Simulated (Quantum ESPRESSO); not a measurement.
# Band extrema and thermoelectric coefficients of ZnSe, part 3 of 6

Wanted: the gap, valleys, effective masses and constant-relaxation-time transport of ZnSe.

Quantum ESPRESSO 7.5; DFT PBEsol, scalar-relativistic, plane waves, GBRV ultrasoft pseudopotentials.

So far, gap on the ground-state mesh (eV): step 2 (a first look on a coarse mesh) 1.16; step 3 (relaxation) 1.24. The relaxed cell has a = 5.628 Å (conventional setting).

### Step 4. Ground state

The self-consistent density of the unstrained cell, on which its band runs build.

Contents of scf.in:

```
&control
   calculation = 'scf'
   prefix = 'x'
   outdir = './tmp'
   pseudo_dir = './pseudo'
   tprnfor = .true.
   tstress = .true.
/
&system
   ibrav = 0
   nat = 2
   ntyp = 2
   ecutwfc = 45.0
   ecutrho = 270.0
   occupations = 'fixed'
   nbnd = 15
/
&electrons
   conv_thr = 1.0d-12
   mixing_beta = 0.7
   electron_maxstep = 100
/
ATOMIC_SPECIES
 Se     78.9710  Se.upf
 Zn     65.3800  Zn.upf
CELL_PARAMETERS angstrom
     0.000000000    2.814095218    2.814095218
     2.814095218    0.000000000    2.814095218
     2.814095218    2.814095218    0.000000000
ATOMIC_POSITIONS crystal
 Se     0.000000000   0.000000000   0.000000000
 Zn     0.250000000   0.250000000   0.250000000
K_POINTS automatic
 8 8 8 0 0 0
```

The run is started by

```console
$ OMP_NUM_THREADS=1 mpirun -n 4 pw.x -nk 4 -in scf.in > scf.out
```

Log:

```text
[banner, memory and clock lines left out]
Program PWSCF v.7.5

     Message from routine setup:
     using ibrav=0 with symmetry is DISCOURAGED, use correct ibrav instead

     G-vector sticks info

     bravais-lattice index     =            0
     lattice parameter (alat)  =       7.5206  a.u.
     unit-cell volume          =     300.7758 (a.u.)^3
     number of atoms/cell      =            2
     number of atomic types    =            2
     number of electrons       =        26.00
     number of Kohn-Sham states=           15
     kinetic-energy cutoff     =      45.0000  Ry
     charge density cutoff     =     270.0000  Ry
     scf convergence threshold =      1.0E-12
     mixing beta               =       0.7000
     number of iterations used =            8  plain     mixing
     Exchange-correlation= SLA  PW   PSX  PSC
                           (   1   4  10   8   0   0   0)

     celldm(1)=   7.520603  celldm(2)=   0.000000  celldm(3)=   0.000000
     celldm(4)=   0.000000  celldm(5)=   0.000000  celldm(6)=   0.000000

     crystal axes: (cart. coord. in units of alat)
               a(1) = (   0.000000   0.707107   0.707107 )
               a(2) = (   0.707107   0.000000   0.707107 )
               a(3) = (   0.707107   0.707107   0.000000 )

     reciprocal axes: (cart. coord. in units 2 pi/alat)
               b(1) = ( -0.707107  0.707107  0.707107 )
               b(2) = (  0.707107 -0.707107  0.707107 )
               b(3) = (  0.707107  0.707107 -0.707107 )

     PseudoPot. # 1 for Se read from file:
     ./pseudo/Se.upf
     Pseudo is Ultrasoft + core correction, Zval =  6.0
     Using radial grid of  877 points,  6 beta functions with:
                l(1) =   0
                l(2) =   0
                l(3) =   1
                l(4) =   1
                l(5) =   2
                l(6) =   2
     Q(r) pseudized with  8 coefficients,  rinner =    1.300   1.300   1.300
                                                       1.300   1.300

     PseudoPot. # 2 for Zn read from file:
     ./pseudo/Zn.upf
     Pseudo is Ultrasoft, Zval = 20.0
     Using radial grid of  943 points,  6 beta functions with:
                l(1) =   0
                l(2) =   0
                l(3) =   1
                l(4) =   1
                l(5) =   2
                l(6) =   2
     Q(r) pseudized with  8 coefficients,  rinner =    1.100   1.100   1.100
                                                       1.100   1.100

     atomic species   valence    mass     pseudopotential
     Se                6.00    78.97100     Se( 1.00)
     Zn               20.00    65.38000     Zn( 1.00)

     24 Sym. Ops. (no inversion) found

   Cartesian axes

     site n.     atom                  positions (alat units)
         1        Se     tau(   1) = (   0.0000000   0.0000000   0.0000000  )
         2        Zn     tau(   2) = (   0.3535534   0.3535534   0.3535534  )

     number of k points=    29
                       cart. coord. in units 2pi/alat
        k(    1) = (   0.0000000   0.0000000   0.0000000), wk =   0.0039062
        k(    2) = (   0.0883883   0.0883883  -0.0883883), wk =   0.0312500
        k(    3) = (   0.1767767   0.1767767  -0.1767767), wk =   0.0312500
        k(    4) = (   0.2651650   0.2651650  -0.2651650), wk =   0.0312500
        k(    5) = (  -0.3535534  -0.3535534   0.3535534), wk =   0.0156250
        k(    6) = (   0.1767767   0.0000000   0.0000000), wk =   0.0234375
        k(    7) = (   0.2651650   0.0883883  -0.0883883), wk =   0.0937500
        k(    8) = (   0.3535534   0.1767767  -0.1767767), wk =   0.0937500
        k(    9) = (  -0.2651650  -0.4419417   0.4419417), wk =   0.0937500
        k(   10) = (  -0.1767767  -0.3535534   0.3535534), wk =   0.0937500
        k(   11) = (  -0.0883883  -0.2651650   0.2651650), wk =   0.0937500
        k(   12) = (   0.0000000  -0.1767767   0.1767767), wk =   0.0468750
        k(   13) = (   0.3535534   0.0000000   0.0000000), wk =   0.0234375
        k(   14) = (   0.4419417   0.0883883  -0.0883883), wk =   0.0937500
        k(   15) = (  -0.1767767  -0.5303301   0.5303301), wk =   0.0937500
        k(   16) = (  -0.0883883  -0.4419417   0.4419417), wk =   0.0937500
[...]
k(   22) = (   0.3535534   0.1767767   0.0000000), wk =   0.0937500
        k(   23) = (  -0.2651650  -0.4419417   0.6187184), wk =   0.1875000
        k(   24) = (  -0.1767767  -0.3535534   0.5303301), wk =   0.0937500
        k(   25) = (  -0.1767767  -0.5303301   0.7071068), wk =   0.0937500
        k(   26) = (  -0.0883883  -0.4419417   0.6187184), wk =   0.1875000
        k(   27) = (   0.0000000  -0.3535534   0.5303301), wk =   0.0937500
        k(   28) = (  -0.7071068   0.1767767  -0.0000000), wk =   0.0468750
        k(   29) = (  -0.7071068   0.3535534   0.0000000), wk =   0.0234375

     Dense  grid:    22419 G-vectors     FFT dimensions: (  40,  40,  40)

     Smooth grid:    12195 G-vectors     FFT dimensions: (  36,  36,  36)

     Initial potential from superposition of free atoms

     starting charge      25.9998, renormalised to      26.0000
     Starting wfcs are   17 randomized atomic wfcs

     per-process dynamical memory:    35.6 Mb

     Self-consistent Calculation

     iteration #  1     ecut=    45.00 Ry     beta= 0.70
     Davidson diagonalization with overlap
     ethr =  1.00E-02,  avg # of iterations =  3.0

     Threshold (ethr) on eigenvalues was too large:
     Diagonalizing with lowered threshold

     Davidson diagonalization with overlap
     ethr =  2.72E-04,  avg # of iterations =  2.3

     total energy              =    -504.61318143 Ry
     estimated scf accuracy    <       0.07023694 Ry

     iteration #  2     ecut=    45.00 Ry     beta= 0.70
     Davidson diagonalization with overlap
     ethr =  2.70E-04,  avg # of iterations =  3.0

     total energy              =    -504.62774113 Ry
     estimated scf accuracy    <       0.06913293 Ry

     iteration #  3     ecut=    45.00 Ry     beta= 0.70
     Davidson diagonalization with overlap
     ethr =  2.66E-04,  avg # of iterations =  2.1

     total energy              =    -504.64290967 Ry
     estimated scf accuracy    <       0.00140250 Ry

     iteration #  4     ecut=    45.00 Ry     beta= 0.70
     Davidson diagonalization with overlap
     ethr =  5.39E-06,  avg # of iterations =  3.2

     total energy              =    -504.64316480 Ry
     estimated scf accuracy    <       0.00008021 Ry

     iteration #  5     ecut=    45.00 Ry     beta= 0.70
     Davidson diagonalization with overlap
     ethr =  3.08E-07,  avg # of iterations =  3.8

     total energy              =    -504.64318316 Ry
     estimated scf accuracy    <       0.00000126 Ry

     iteration #  6     ecut=    45.00 Ry     beta= 0.70
     Davidson diagonalization with overlap
     ethr =  4.86E-09,  avg # of iterations =  5.9

     total energy              =    -504.64318526 Ry
     estimated scf accuracy    <       0.00000021 Ry

     iteration #  7     ecut=    45.00 Ry     beta= 0.70
     Davidson diagonalization with overlap
     ethr =  7.96E-10,  avg # of iterations =  3.3

     total energy              =    -504.64318535 Ry
     estimated scf accuracy    <       0.00000008 Ry

     iteration #  8     ecut=    45.00 Ry     beta= 0.70
     Davidson diagonalization with overlap
     ethr =  2.89E-10,  avg # of iterations =  2.4

     total energy              =    -504.64318537 Ry
     estimated scf accuracy    <          1.6E-10 Ry

     iteration #  9     ecut=    45.00 Ry     beta= 0.70
     Davidson diagonalization with overlap
     ethr =  6.06E-13,  avg # of iterations = 11.2

     total energy              =    -504.64318537 Ry
     estimated scf accuracy    <          4.4E-10 Ry

     iteration # 10     ecut=    45.00 Ry     beta= 0.70
     Davidson diagonalization with overlap
     ethr =  6.06E-13,  avg # of iterations =  2.7

     End of self-consistent calculation

          k = 0.0000 0.0000 0.0000 (  1471 PWs)   bands (ev):

  -118.4569 -72.7846 -72.7846 -72.7846  -6.9238  -0.1305  -0.1305  -0.1305
     0.2615   0.2615   6.5075   6.5075   6.5075   7.7518  12.2372

          k = 0.0884 0.0884-0.0884 (  1516 PWs)   bands (ev):

  -118.4570 -72.7849 -72.7847 -72.7847  -6.8179  -0.1262  -0.1139  -0.1139
     0.2598   0.2598   5.1430   6.3471   6.3471   8.7604  12.1757

          k = 0.1768 0.1768-0.1768 (  1531 PWs)   bands (ev):

  -118.4570 -72.7850 -72.7848 -72.7848  -6.5422  -0.0772  -0.0772  -0.0763
     0.2611   0.2611   3.3672   6.0066   6.0066   9.2087  13.0222

          k = 0.2652 0.2652-0.2652 (  1516 PWs)   bands (ev):

  -118.4570 -72.7850 -72.7847 -72.7847  -6.2307  -0.0479  -0.0479   0.1197
     0.2724   0.2724   1.8794   5.7115   5.7115   9.0720  12.8892

          k =-0.3536-0.3536 0.3536 (  1538 PWs)   bands (ev):

  -118.4570 -72.7850 -72.7849 -72.7849  -6.0883  -0.0387  -0.0387   0.2805
     0.2805   0.4250   1.0879   5.5988   5.5988   8.9843  12.8146

          k = 0.1768 0.0000 0.0000 (  1515 PWs)   bands (ev):

  -118.4570 -72.7849 -72.7847 -72.7847  -6.7826  -0.1424  -0.0993  -0.0993
     0.2489   0.2690   5.1491   6.0590   6.0590   9.2250  11.4596

          k = 0.2652 0.0884-0.0884 (  1527 PWs)   bands (ev):

  -118.4570 -72.7849 -72.7848 -72.7848  -6.5626  -0.1287  -0.0606  -0.0581
     0.2428   0.2755   3.8254   5.6607   5.7100   9.9269  11.4095

          k = 0.3536 0.1768-0.1768 (  1533 PWs)   bands (ev):

  -118.4570 -72.7850 -72.7848 -72.7848  -6.2583  -0.0661  -0.0261   0.0416
     0.2627   0.2831   2.3658   5.2525   5.3870   9.9013  12.1745

          k =-0.2652-0.4419 0.4419 (  1535 PWs)   bands (ev):

  -118.4570 -72.7850 -72.7849 -72.7848  -6.0514  -0.0387  -0.0140   0.2297
     0.2827   0.4021   1.3301   4.8832   5.3557   9.7976  12.2786

          k =-0.1768-0.3536 0.3536 (  1528 PWs)   bands (ev):

  -118.4570 -72.7850 -72.7849 -72.7848  -6.0992  -0.0354  -0.0238   0.2100
     0.2652   0.3239   1.5979   4.7591   5.5761   9.8438  12.4512

          k =-0.0884-0.2652 0.2652 (  1531 PWs)   bands (ev):

  -118.4570 -72.7850 -72.7848 -72.7848  -6.3625  -0.0543  -0.0536  -0.0165
     0.2483   0.2821   2.8212   4.9614   5.9547   9.9574  12.6232

          k = 0.0000-0.1768 0.1768 (  1512 PWs)   bands (ev):

  -118.4569 -72.7849 -72.7847 -72.7847  -6.6547  -0.1155  -0.0936  -0.0786
     0.2491   0.2691   4.2054   5.5686   6.2947   9.5795  11.9831

          k = 0.3536 0.0000 0.0000 (  1523 PWs)   bands (ev):

  -118.4570 -72.7849 -72.7848 -72.7848  -6.4139  -0.1539  -0.0143  -0.0143
     0.2324   0.2871   3.5605   5.1951   5.1951  10.3268  10.4809

          k = 0.4419 0.0884-0.0884 (  1537 PWs)   bands (ev):

  -118.4570 -72.7850 -72.7849 -72.7848  -6.1648  -0.1140   0.0305   0.0444
     0.2634   0.2949   2.6429   4.6267   4.8767  10.1665  10.9077

          k =-0.1768-0.5303 0.5303 (  1533 PWs)   bands (ev):

  -118.4570 -72.7850 -72.7849 -72.7848  -5.9561  -0.0505   0.0478   0.1467
     0.2900   0.4034   1.7706   3.9504   4.8415  10.1571  12.0728

          k =-0.0884-0.4419 0.4419 (  1532 PWs)   bands (ev):

  -118.4570 -72.7850 -72.7849 -72.7848  -5.9323  -0.0310   0.0337   0.2225
     0.2673   0.4561   1.6053   3.5762   5.1035  10.3755  12.6243

          k = 0.0000-0.3536 0.3536 (  1538 PWs)   bands (ev):

[...]
k = 0.5303-0.0000 0.0000 (  1536 PWs)   bands (ev):

[...]
k =-0.0884-0.6187 0.6187 (  1540 PWs)   bands (ev):

[...]
k = 0.0000-0.5303 0.5303 (  1528 PWs)   bands (ev):

[...]
k =-0.7071 0.0000 0.0000 (  1524 PWs)   bands (ev):

[...]
k = 0.3536 0.1768 0.0000 (  1539 PWs)   bands (ev):

  -118.4570 -72.7850 -72.7849 -72.7848  -6.3259  -0.0962  -0.0243   0.0012
     0.2447   0.2874   3.0255   4.6844   5.5361  10.6676  11.2735

          k =-0.2652-0.4419 0.6187 (  1529 PWs)   bands (ev):

  -118.4570 -72.7850 -72.7849 -72.7848  -6.0653  -0.0346   0.0010   0.1310
     0.2733   0.3241   2.0324   4.1266   5.1591  10.7587  11.9565

          k =-0.1768-0.3536 0.5303 (  1536 PWs)   bands (ev):

  -118.4570 -72.7850 -72.7849 -72.7848  -5.9489  -0.0248   0.0167   0.2235
     0.2679   0.4787   1.4469   3.9900   4.9703  10.7241  11.9181

          k =-0.1768-0.5303 0.7071 (  1543 PWs)   bands (ev):

  -118.4570 -72.7850 -72.7850 -72.7849  -5.9633  -0.0707   0.0548   0.1167
     0.2928   0.3519   2.0956   4.0349   4.5023  10.5148  10.9066

          k =-0.0884-0.4419 0.6187 (  1541 PWs)   bands (ev):

  -118.4570 -72.7850 -72.7850 -72.7849  -5.8451  -0.0290   0.0697   0.1872
     0.2702   0.5160   1.6897   3.4898   4.3443  10.7850  12.0826

          k = 0.0000-0.3536 0.5303 (  1540 PWs)   bands (ev):

  -118.4570 -72.7850 -72.7850 -72.7849  -5.8902  -0.0164   0.0418   0.2139
     0.2554   0.4664   1.7755   3.3744   4.6640  11.1137  12.4600

          k =-0.7071 0.1768-0.0000 (  1542 PWs)   bands (ev):

  -118.4570 -72.7851 -72.7850 -72.7849  -5.8013  -0.0651   0.1090   0.1548
     0.2926   0.5125   1.6498   3.9087   3.9448  10.2226  10.7448

          k =-0.7071 0.3536 0.0000 (  1540 PWs)   bands (ev):

  -118.4570 -72.7850 -72.7850 -72.7849  -5.7985  -0.0141   0.0879   0.2223
     0.2285   0.5779   1.6800   3.6205   3.7005  11.8692  12.1194

     highest occupied, lowest unoccupied level (ev):     6.5075    7.7518

!    total energy              =    -504.64318537 Ry
     estimated scf accuracy    <          7.2E-13 Ry

     The total energy is the sum of the following terms:
     one-electron contribution =    -467.42354657 Ry
     hartree contribution      =     240.01705047 Ry
     xc contribution           =     -71.18945552 Ry
     ewald contribution        =    -206.04723376 Ry

     convergence has been achieved in  10 iterations

     Forces acting on atoms (cartesian axes, Ry/au):

     atom    1 type  1   force =     0.00000000   -0.00000000   -0.00000000
     atom    2 type  2   force =    -0.00000000   -0.00000000   -0.00000000

     Total force =     0.000000     Total SCF correction =     0.000000

     Computing stress (Cartesian axis) and pressure

          total   stress  (Ry/bohr**3)                   (kbar)     P=        0.24
   0.00000161   0.00000000   0.00000000            0.24        0.00        0.00
   0.00000000   0.00000161   0.00000000            0.00        0.24        0.00
   0.00000000   0.00000000   0.00000161            0.00        0.00        0.24

     XML data file, charge density, pseudopotentials, collected wavefunctions
```

It took 7.9 s on 4 MPI ranks of Arm Neoverse V1, shared host; peak memory 0.08 GiB.

This step gave:

| Quantity | Value |
| --- | --- |
| pressure | 0.02400 GPa |

At this level the gap is 1.24 eV on the k-mesh of the self-consistent run, which can miss the band edges.

(Continued in part 4 of 6.)

[Launcher and loader lines and one remark on files are left out of these logs.]

[Logs are printed without paths, hosts, clocks, repeated set-up lines and the standing remarks that a program may print on its own settings, such as how far it seeks lower states.]

[Hosts, paths, dates, database ids (printed as entryN), source tags and the programs' standing remarks are cut or masked in the printed files.]
